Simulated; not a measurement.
# Magnetoresistance across the layers: Pt(100) / 4 Fe(100) / 4 Pt(100) / 4 Fe(100) / Pt(100)

Wanted: ballistic GMR of Pt(100) / 4 Fe(100) / 4 Pt(100) / 4 Fe(100) / Pt(100) and its neighbours in thickness.

Program: an electronic-structure code. Level of theory: plane-wave DFT, PBE, PAW files, collinear spin; ballistic transport by layer matching (Landauer), zero bias; PAW set soft_1. Results are calculated unless marked as measured.

## Step 1: The starting structure

The cell holds 20 atoms: 12 Pt and 8 Fe. Its edges and angles: a = 2.773 Å, b = 2.773 Å, c = 35.782 Å, α = 90.0°, β = 90.0°, γ = 90.0°. It derives from Pt and Fe. Regions: lead, 8 atoms (8 Pt); films, 12 atoms (8 Fe and 4 Pt). The structure is stacked along c, and the current runs across the ab planes.

## Step 2: Parallel, 4-layer spacer

Two magnetic films with parallel starting moments sit in the lead. A narrow smearing and a dense mesh are used since the coupling energy is a small difference of large numbers. Energies from -0.27 to 0.27 eV in steps of 0.036 eV cover the slope of the Fermi function at 300 K, so the program can form a conductance.

input.yaml reads:

```yaml
crystal:
  lattice:
    - [2.7731313745, 0.0, 0.0]
    - [0.0, 2.7731313745, 0.0]
    - [0.0, 0.0, 35.7818959416]
  atoms:
    - { symbol: Pt, position: [0.0, 0.0, 0.0274007281] }
    - { symbol: Pt, position: [0.5, 0.5, 0.0822021842] }
    - { symbol: Pt, position: [0.0, 0.0, 0.1370036403] }
    - { symbol: Pt, position: [0.5, 0.5, 0.1918050964] }
    - { symbol: Fe, position: [0.0, 0.0, 0.2406047324], spin: 3.0 }
    - { symbol: Fe, position: [0.5, 0.5, 0.2834025482], spin: 3.0 }
    - { symbol: Fe, position: [0.0, 0.0, 0.326200364], spin: 3.0 }
    - { symbol: Fe, position: [0.5, 0.5, 0.3689981799], spin: 3.0 }
    - { symbol: Pt, position: [0.0, 0.0, 0.4177978158] }
    - { symbol: Pt, position: [0.5, 0.5, 0.4725992719] }
    - { symbol: Pt, position: [0.0, 0.0, 0.5274007281] }
    - { symbol: Pt, position: [0.5, 0.5, 0.5822021842] }
    - { symbol: Fe, position: [0.0, 0.0, 0.6310018201], spin: 3.0 }
    - { symbol: Fe, position: [0.5, 0.5, 0.673799636], spin: 3.0 }
    - { symbol: Fe, position: [0.0, 0.0, 0.7165974518], spin: 3.0 }
    - { symbol: Fe, position: [0.5, 0.5, 0.7593952676], spin: 3.0 }
    - { symbol: Pt, position: [0.0, 0.0, 0.8081949036] }
    - { symbol: Pt, position: [0.5, 0.5, 0.8629963597] }
    - { symbol: Pt, position: [0.0, 0.0, 0.9177978158] }
    - { symbol: Pt, position: [0.5, 0.5, 0.9725992719] }
magnetization:
  spin_polarized: true
kpoints:
  mp_grid: { grid: [15, 15, 1] }
hamiltonian:
  xc: pbe
  pseudopotentials: { kind: paw, paw: { folder: soft_1 } }
scf:
  occupations: { method: fermi_dirac, width: 0.05 }
output:
  transmission:
    leads: [[0, 1]]
    kmesh: [22, 22]
    e_range: [-0.27, 0.27]
    de: 0.036
  write_potential: true
  write_density: true
  volumetric_format: npy
```

Run with:

```bash
$ dft run input.yaml --threads 8 --pin off --max-ram 15360MiB --backend cpu --events-out ev --progress --plain --runs-dir out
```

Numbers of over 12 decimals in the logs are rounded to 6 here.

The program printed:

```text
Engine: dft, x86_64-unknown-linux-gnu
Pseudopotentials: kind: paw
Pseudopotential: Pt, paw, valence charge 18, recommended cutoff 420 eV (normal), soft_1/Pt.paw
Pseudopotential: Fe, paw, valence charge 16, recommended cutoff 420 eV (normal), soft_1/Fe.paw
Functional definition: PBE
  parameter kappa = 0.804
  parameter beta = 0.066725
  exchange = pbe_x(kappa = kappa, mu = beta*pi^2/3)
  correlation = pbe_c(beta = beta)
Crystal: 20 atoms, lattice volume = 275.172 Å³
Basis set: ecut = 420 eV, 5475 PW (Γ)
Bands: 221, of which v1, the nominal top of the filled ones, is band 172 counted from 1 (171 counted from 0)
Symmetry: 16 space group operations
Space group: P4/nmm (ITA 129), of the structure as read, at distance tolerance 6.5e-5 Å
Magnetic group: BNS 129.411 (UNI 1071), of the structure as read, at distance tolerance 6.5e-5 Å
k-points: 36 of 225
Non-local potential: Pt, projectors of the file, l = 0: 3, l = 1: 2, l = 2: 2, l = 3: 1
Non-local potential: Fe, projectors of the file, l = 0: 3, l = 1: 2, l = 2: 3, l = 3: 1
PAW form: soft (Blöchl's): semilocal exchange-correlation on the pseudo side does not see the compensation charge
PAW one-centre angular grid: Pt, 590 points (default); XC on 64 Gauss nodes
PAW one-centre angular grid: Fe, 590 points (default); XC on 64 Gauss nodes
Initial density: superposition of atomic densities (chi_scale 0.1, normalization cell)
Starting moments: Σ|m| = 24 μB on 8 of 20 sites
Initial wavefunctions: pseudopotential atomic-orbital guess
Functional: x = pbe(κ = 0.804, μ = 0.219515), c = pbe(β = 0.066725)
SCF iter   1: F=—  HF=-186144.193946 eV  |F-HF|=—  |Δ(HF+E_count)|=         —  Δρ=8.41e-2 (↑6.52e-2 ↓8.41e-2)  dr2=1.02e3  dr2_m=3.08e0  M=17.550 μB ∫|m|=18.469 μB  β_m=0.30  ethr=3.10e-3  ⟨swp⟩=4.9  Hψ=48670  notcnv=0  defer=965
Mixer restart at iter 1: flushing history
preconditioner: auto → Kerker (q_TF=auto, 2.832 Å⁻¹)  [metal: Δε(μ)=0.004 eV  Ē_g=8.244 eV  σ=0.050 eV  W_gap=0.02  n_scr=108 (ndim 8)  ℏωp=30.4 eV  f_vac=0.000  D(μ)=24.98/eV (n_scr^D=318)]
spin=Collinear: Kerker preconditioning applied to the charge; magnetization (m = ρ↑ − ρ↓) channel mixes plain (no charge-response kernel on spin).
SCF iter   2: F=—  HF=-186144.244114 eV  |F-HF|=—  |Δ(HF+E_count)|=   5.02e-2  Δρ=4.89e-2 (↑3.79e-2 ↓4.89e-2)  dr2=4.11e2  dr2_m=8.31e-1  M=18.502 μB ∫|m|=19.631 μB  β_m=0.50  ethr=3.10e-3  ⟨swp⟩=2.1  Hψ=24583  notcnv=0  defer=1889
SCF iter   3: F=—  HF=-186142.611475 eV  |F-HF|=—  |Δ(HF+E_count)|=    1.63e0  Δρ=2.47e-2 (↑2.47e-2 ↓1.76e-2)  dr2=2.63e2  dr2_m=2.63e-1  M=20.371 μB ∫|m|=21.438 μB  β_m=0.50  ethr=3.10e-3  ⟨swp⟩=2.0  Hψ=25337  notcnv=0  defer=1919
SCF iter   4: F=—  HF=-186141.555268 eV  |F-HF|=—  |Δ(HF+E_count)|=    1.06e0  Δρ=1.82e-2 (↑1.82e-2 ↓1.28e-2)  dr2=2.80e1  dr2_m=3.15e-1  M=20.817 μB ∫|m|=22.088 μB  β_m=0.65  ethr=3.10e-3  ⟨swp⟩=1.6  Hψ=19094  notcnv=0  defer=1935
SCF iter   5: F=—  HF=-186140.982222 eV  |F-HF|=—  |Δ(HF+E_count)|=   5.73e-1  Δρ=2.09e-2 (↑2.09e-2 ↓1.92e-2)  dr2=6.32e1  dr2_m=3.48e-2  M=21.520 μB ∫|m|=22.545 μB  β_m=0.51  ethr=3.10e-3  ⟨swp⟩=2.0  Hψ=17078  notcnv=0  defer=1977
SCF iter   6: F=—  HF=-186140.891321 eV  |F-HF|=—  |Δ(HF+E_count)|=   9.09e-2  Δρ=8.17e-3 (↑6.27e-3 ↓8.17e-3)  dr2=7.60e0  dr2_m=5.06e-2  M=21.924 μB ∫|m|=23.004 μB  β_m=0.65  ethr=3.10e-3  ⟨swp⟩=2.0  Hψ=19329  notcnv=0  defer=2141
SCF iter   7: F=—  HF=-186141.057107 eV  |F-HF|=—  |Δ(HF+E_count)|=   1.66e-1  Δρ=5.65e-3 (↑5.05e-3 ↓5.65e-3)  dr2=4.20e0  dr2_m=3.90e-3  M=22.064 μB ∫|m|=23.155 μB  β_m=0.62  ethr=2.21e-3  ⟨swp⟩=1.9  Hψ=16738  notcnv=0  defer=2139
SCF iter   8: F=—  HF=-186141.023358 eV  |F-HF|=—  |Δ(HF+E_count)|=   3.37e-2  Δρ=3.00e-3 (↑3.00e-3 ↓2.40e-3)  dr2=2.16e0  dr2_m=1.04e-3  M=22.150 μB ∫|m|=23.231 μB  β_m=0.55  ethr=1.22e-3  ⟨swp⟩=1.5  Hψ=16601  notcnv=0  defer=2138
SCF iter   9: F=—  HF=-186141.013340 eV  |F-HF|=—  |Δ(HF+E_count)|=   1.00e-2  Δρ=1.25e-3 (↑1.25e-3 ↓1.07e-3)  dr2=2.70e-2  dr2_m=6.04e-4  M=22.144 μB ∫|m|=23.199 μB  β_m=0.51  ethr=6.28e-4  ⟨swp⟩=1.2  Hψ=18020  notcnv=0  defer=2119
[...]
SCF iter  14: F=—  HF=-186141.016833 eV  |F-HF|=—  |Δ(HF+E_count)|=   7.89e-6  Δρ=6.92e-5 (↑6.92e-5 ↓5.49e-5)  dr2=3.23e-4  dr2_m=1.63e-6  M=22.228 μB ∫|m|=23.269 μB  β_m=0.62  ethr=9.13e-8  ⟨swp⟩=2.0  Hψ=25297  notcnv=0  defer=2122
SCF iter  15: F=—  HF=-186141.016830 eV  |F-HF|=—  |Δ(HF+E_count)|=   3.33e-6  Δρ=4.48e-5 (↑2.21e-5 ↓4.48e-5)  dr2=1.74e-4  dr2_m=5.94e-7  M=22.229 μB ∫|m|=23.270 μB  β_m=0.73  ethr=9.13e-8  ⟨swp⟩=1.0  Hψ=15912  notcnv=0  defer=2122
SCF iter  16: F=—  HF=-186141.016833 eV  |F-HF|=—  |Δ(HF+E_count)|=   3.07e-6  Δρ=2.67e-5 (↑2.67e-5 ↓2.20e-5)  dr2=5.88e-5  dr2_m=1.35e-7  M=22.229 μB ∫|m|=23.269 μB  β_m=0.62  ethr=5.07e-8  ⟨swp⟩=1.0  Hψ=15912  notcnv=0  defer=2122
SCF iter  17: F=—  HF=-186141.016832 eV  |F-HF|=—  |Δ(HF+E_count)|=   8.85e-7  Δρ=1.21e-5 (↑1.00e-5 ↓1.21e-5)  dr2=2.47e-5  dr2_m=1.06e-7  M=22.229 μB ∫|m|=23.269 μB  β_m=0.63  ethr=1.71e-8  ⟨swp⟩=1.0  Hψ=15912  notcnv=0  defer=2122
SCF iter  18: F=—  HF=-186141.016832 eV  |F-HF|=—  |Δ(HF+E_count)|=   3.08e-7  Δρ=1.20e-5 (↑1.02e-5 ↓1.20e-5)  dr2=3.37e-6  dr2_m=1.79e-8  M=22.230 μB ∫|m|=23.270 μB  β_m=0.63  ethr=7.18e-9  ⟨swp⟩=1.0  Hψ=15912  notcnv=0  defer=2122
SCF iter  19: F=—  HF=-186141.016832 eV  |F-HF|=—  |Δ(HF+E_count)|=   3.11e-7  Δρ=7.95e-6 (↑7.95e-6 ↓3.65e-6)  dr2=1.28e-6  dr2_m=3.76e-8  M=22.230 μB ∫|m|=23.270 μB  β_m=0.57  ethr=9.81e-10  ⟨swp⟩=2.0  Hψ=19392  notcnv=0  defer=2122
SCF iter  20: F=—  HF=-186141.016832 eV  |F-HF|=—  |Δ(HF+E_count)|=   3.94e-8  Δρ=4.68e-6 (↑1.80e-6 ↓4.68e-6)  dr2=2.05e-7  dr2_m=1.05e-8  M=22.230 μB ∫|m|=23.270 μB  β_m=0.69  ethr=3.73e-10  ⟨swp⟩=1.7  Hψ=16306  notcnv=0  defer=2122
SCF iter  21: F=—  HF=-186141.016832 eV  |F-HF|=—  |Δ(HF+E_count)|=   1.05e-9  Δρ=1.82e-6 (↑1.82e-6 ↓1.55e-6)  dr2=1.06e-7  dr2_m=9.79e-10  M=22.230 μB ∫|m|=23.270 μB  β_m=0.80  ethr=5.96e-11  ⟨swp⟩=1.8  Hψ=18488  notcnv=0  defer=2122
SCF iter  22: F=—  HF=-186141.016832 eV  |F-HF|=—  |Δ(HF+E_count)|=   7.65e-9  Δρ=9.44e-7 (↑9.44e-7 ↓7.71e-7)  dr2=5.60e-8  dr2_m=8.36e-11  M=22.230 μB ∫|m|=23.270 μB  β_m=0.77  ethr=3.07e-11  ⟨swp⟩=1.0  Hψ=15912  notcnv=0  defer=2122
SCF iter  23: F=-186141.016832 eV  HF=-186141.016832 eV  |F-HF|=5.33e-8  |Δ(HF+E_count)|=  8.44e-10  Δρ=1.68e-6 (↑7.84e-7 ↓1.68e-6)  dr2=5.34e-8  dr2_m=6.20e-10  M=22.230 μB ∫|m|=23.270 μB  ethr=1.63e-11  ⟨swp⟩=8.4  Hψ=59835  notcnv=0
SCF 1 converged in 23 iterations: F = -186141.016832 eV  dr2 = 5.34e-8
  greatest PAW one-centre occupation: 1.001 electrons in one spin orbital (limit 2), on the Fe atom at site 15 (counted from 0), in its partial waves of l = 1
transmission: 954 of 9516 steps passed
transmission: 1912 of 9516 steps passed
[...]
transmission: 9516 of 9516 steps passed
SCF converged after 23 iterations
Magnetization: 22.2296 μB (183.1148 up, 160.8852 down)
Absolute magnetization: 23.2783 μB (∫|ρ↑−ρ↓|, with the PAW one-centre terms)
Spin contamination: 1.0871 ħ² per cell (⟨S²⟩ above its minimum at these occupations)
Per-site moments (μB) at R_I (Å): [(0.00264041, 1.143917), (0.024910, 1.143917), (0.051743, 1.143917), (0.307272, 1.083089), (2.753247, 1.026311), (2.533395, 1.026311), (2.527955, 1.026311), (2.734907, 1.026311), (0.283198, 1.083089), (0.00610978, 1.143917), (0.00610978, 1.143917), (0.283198, 1.083089), (2.734907, 1.026311), (2.527955, 1.026311), (2.533395, 1.026311), (2.753247, 1.026311), (0.307272, 1.083089), (0.051743, 1.143917), (0.024910, 1.143917), (0.00264041, 1.143917)]
Free energy (F): -186141.016832 eV
Harris-Foulkes:  -186141.016832 eV  (|F-HF|=5.33e-8)
Internal energy: -186140.807514 eV  (E = F + TS)
E sigma→0 (E₀):  -186140.912173 eV
Entropy (-TS):   -0.209318 eV (-10.466 meV/atom)
Fermi energy:    21.534367 eV
--- Per-component energies (eV) ---
  E_band       = -3279.290239
  E_kinetic    = 9803.287961
  E_local      = -36679.535186  (includes V_loc(G=0)·N_el)
  E_nonlocal   = 4771.685646
  E_hartree    = 14819.751573
  E_xc         = -3674.423845
  E_vxc        = -4395.573266  (∫ρ·V_xc dr)
  E_paw        = -124866.930380  (= ΣΔE_a)
  E_vpaw       = -6418.657655  (= ΣTr[D̂ρ^β])
  E_aug_tail   = 0.004435  (compensation charges beyond the density's cutoff)
  E_ewald      = -50314.647716
  E_smearing   = -0.209318  (= −TS)
  E_closure    = 0.000000  (closes the sum)
  Σ components = -186141.016832   (vs F -186141.016832, Δ=0.00e0)
--- Band table (eV; the first three rows and the last of 72) ---
  k-point 0 ↑: bands = [... 168 lower, 20.4016, 20.4503, 20.4941, 20.4941, 20.5758, 20.5758, 20.6120, 20.7577, ... 45 higher]
  k-point 1 ↑: bands = [... 168 lower, 20.2996, 20.3382, 20.4554, 20.4676, 20.5137, 20.5327, 20.6801, 20.7717, ... 45 higher]
  k-point 2 ↑: bands = [... 168 lower, 20.2870, 20.3191, 20.3347, 20.3688, 20.4004, 20.5153, 20.5161, 20.6614, ... 45 higher]
  k-point 35 ↓: bands = [... 168 lower, 23.2355, 23.2423, 23.4120, 23.4985, 23.5340, 23.5492, 23.5492, 23.5647, ... 45 higher]
--- Transmission ---
  basis      : 69 plane waves across, 61 finite elements along
  points     : 78, standing for a mesh of 22 x 22
  filling    : by the input's occupations and mesh, since the crystals that have channels conduct as metals do. If one of these is a semiconductor, that mesh has misplaced its level
  energies   : 16 from -0.270000 to 0.270000 eV about the Fermi level, 0.036000 eV apart; the leads are filled to 0.000000 eV, and channels, transmission and decay are at 0.018000 eV
  crystal 0  : Pt1, at the sites [0, 1], period 1.9609 Å, over 15.69 Å; its Hamiltonian steps by up to 19.0 meV
    offset         : up to 0.0000 Å between an atom of the period and one for which it stands
    filled         : 18.0 meV over the level at which it is neutral
    channels       : 1.969008e0 up, 1.969008e0 down
    conductance    : 2.0595e15 S/m² at 300 K; may be off by some 0.0 % by where its bands' edges are placed, 7.5 % from the k-mesh, 3.6 % from the distance to neutral
    slowest decay  : 0.0264 /Å at (0.4545, 0.4091)
  junction   : crystal 0 to crystal 0, 0.70 to 34.52 Å
    transmission   : 7.578907e-1 up, 2.246909e-1 down
    conductance    : 4.8761e14 S/m² at 300 K (5.2969e14 on every other point, 4.8452e14 on every other energy)
    error estimate : 0.6 % from the energy spacing and 0.6 % from band edges of the leads and from resonances (wavevectors taken as independent; lower de), 8.2 % from the k-mesh, 2722.7 % from the steps of its leads' Hamiltonians or their offsets (lay more layers), 0.2 % from the distance to neutral
    resistance     : 1.4082e-3 Ω µm² beyond half of each lead's own
```

The job ended after 4.3 min (8 threads of Intel Xeon at 2.70GHz, shared host; peak memory 4.4 GiB; 25 min of CPU time).

In the SCF lines HF is the Harris–Foulkes energy and dr2 the Hartree energy of the density residual, in eV; the loop may stop once dr2 is under the threshold and the program's other checks hold. Hψ counts applications of the Hamiltonian.

Numbers from this step:

- free energy: -186141.0168 eV
- energy at zero smearing: -186140.9122 eV
- Fermi energy: 21.53 eV
- magnetization: 22.23 μB
- absolute magnetization: 23.28 μB
- cell area: 7.690 Å²
- step of the lead's potential: 19 meV
- ballistic conductance of the lead: 2.06e15 S/m²
- estimated errors of the lead's conductance: 0, 7.5, 3.6 % (band edges, k-mesh, distance from neutral)
- lead conductance per cell: 2.044 G₀
- conductance of the junction: 4.88e14 S/m²
- junction conductance per cell: 0.4840 G₀
- estimated errors of the junction's conductance: 0.6, 0.6, 8.2, 2723, 0.2 % (energy step, band edges, k-mesh, leads' steps, distance from neutral)
- area resistance that the stack adds (contact term taken off, spin by spin): 1.408 fΩ m²

Per spin. Transmission, zone mean against energy, zero at the Fermi level:

| energy (eV) | T up | T down |
| --- | --- | --- |
| -0.270 | 1.04 | 0.159 |
| -0.234 | 0.963 | 0.177 |
| -0.198 | 0.914 | 0.180 |
| -0.162 | 0.824 | 0.159 |
| -0.126 | 0.837 | 0.169 |
| -0.090 | 0.834 | 0.187 |
| -0.054 | 0.727 | 0.235 |
| -0.018 | 0.700 | 0.255 |
| 0.018 | 0.758 | 0.225 |
| 0.054 | 0.711 | 0.229 |
| 0.090 | 0.794 | 0.253 |
| 0.126 | 0.695 | 0.225 |
| 0.162 | 0.651 | 0.217 |
| 0.198 | 0.652 | 0.215 |
| 0.234 | 0.666 | 0.188 |
| 0.270 | 0.648 | 0.193 |

Per spin. Open channels, zone mean against energy, zero at the Fermi level:

```csv
energy (eV),lead up,lead down
-0.270,2.41,2.43
-0.234,2.40,2.40
-0.198,2.47,2.47
-0.162,2.49,2.49
-0.126,2.33,2.36
-0.090,2.28,2.28
-0.054,2.31,2.31
-0.018,2.17,2.21
0.018,1.97,1.97
0.054,1.79,1.84
0.090,1.68,1.68
0.126,1.54,1.54
0.162,1.46,1.46
0.198,1.31,1.31
0.234,1.26,1.26
0.270,1.23,1.23
```

Transmission over k1 and k2. At -0.0180 eV from the Fermi level (the log's summary may quote the solved energy on the other side of it), spin up.

Ten even steps from '0' (0.00) to '9' (1.95):
```
9405400000101000004504
0043200000414000002340
0537665554545455566735
2426656555545555656624
0006555555555555555600
0005655550353055556500
0005555554454455555500
0005555544545445555500
0004550445444544055400
0145553454313454355541
0014455544141445554410
0145553454313454355541
0004550445444544055400
0005555544545445555500
0005555554454455555500
0005655550353055556500
0006555555555555555600
2426656555545555656624
0537665554545455566735
0043200000414000002340
9405400000101000004504
9900200000000000002009
```
Columns: k1 (b1) from -0.5 to 0.455; rows upwards: k2 (b2) from -0.5 to 0.455.

Open channels over k1 and k2. At -0.0180 eV from the Fermi level (the log's summary may quote the solved energy on the other side of it), spin up.

Values, 12 rows by 16 columns, each cell a mean:
```
0.94 0.74 1.96 3.20 3.26 2.26 1.69 2.55 3.75 2.00 1.98 2.51 3.38 2.88 1.55 0.64
2.60 2.23 1.91 2.09 2.03 1.27 0.91 2.36 3.04 1.82 0.94 1.54 2.06 2.06 1.87 2.48
3.95 3.22 2.13 2.00 2.00 1.97 1.57 2.33 2.93 1.93 1.74 2.00 2.00 2.00 2.33 3.52
4.00 2.12 1.19 1.88 2.00 2.00 2.00 2.00 2.20 2.00 2.00 2.00 2.00 1.74 0.94 3.06
2.78 1.42 1.00 1.31 1.83 2.00 2.00 2.00 2.07 2.00 2.00 2.00 1.71 1.21 0.73 2.17
2.55 3.50 3.02 3.00 2.71 2.05 2.00 2.40 3.27 2.25 2.00 2.20 2.83 3.00 3.04 3.75
2.30 2.00 1.91 2.09 2.03 2.00 2.00 2.00 2.40 2.00 2.00 2.00 2.06 2.09 1.64 2.55
3.82 1.74 0.85 1.56 1.97 2.00 2.00 2.00 2.00 2.00 2.00 2.00 1.94 1.35 0.55 2.78
4.00 2.86 1.85 2.00 2.00 2.00 1.88 2.12 2.67 1.98 1.95 2.00 2.00 1.97 1.86 3.43
3.54 2.93 2.12 2.00 2.00 1.74 1.15 2.45 3.00 1.91 1.27 1.88 2.00 2.00 2.29 3.10
0.98 1.33 1.63 2.67 2.38 0.86 0.64 2.00 3.34 1.45 0.69 1.26 2.53 2.45 1.50 1.26
2.67 0.70 2.11 3.71 4.00 4.00 3.09 2.66 2.91 2.41 3.64 4.00 4.00 3.39 1.34 1.12
```
Columns: k1 (b1) from -0.5 to 0.455; rows upwards: k2 (b2) from -0.5 to 0.455.

The lead's potential steps by 19 meV from period to period, small in itself. The program estimates the junction's conductance to 8.2 % from the k-mesh, 0.2 % from the leads' distance from neutral and 2723 % from their steps; more lead layers would test the latter.

By hand: 1/G − 1/G_lead = 1/0.4876 − 1/2.059 = 1.57 fΩ m² with G in 10¹⁵ S/m²; the program, which takes the two spins apart, gives 1.41.

(Part 1 of 3 ends here.)

[Logs are printed without paths, hosts, clocks, repeated set-up lines and the standing remarks that a program may print on its own settings, such as how far it seeks lower states.]

[Hosts, paths, dates, database ids (printed as entryN), source tags and the programs' standing remarks are cut or masked in the printed files.]
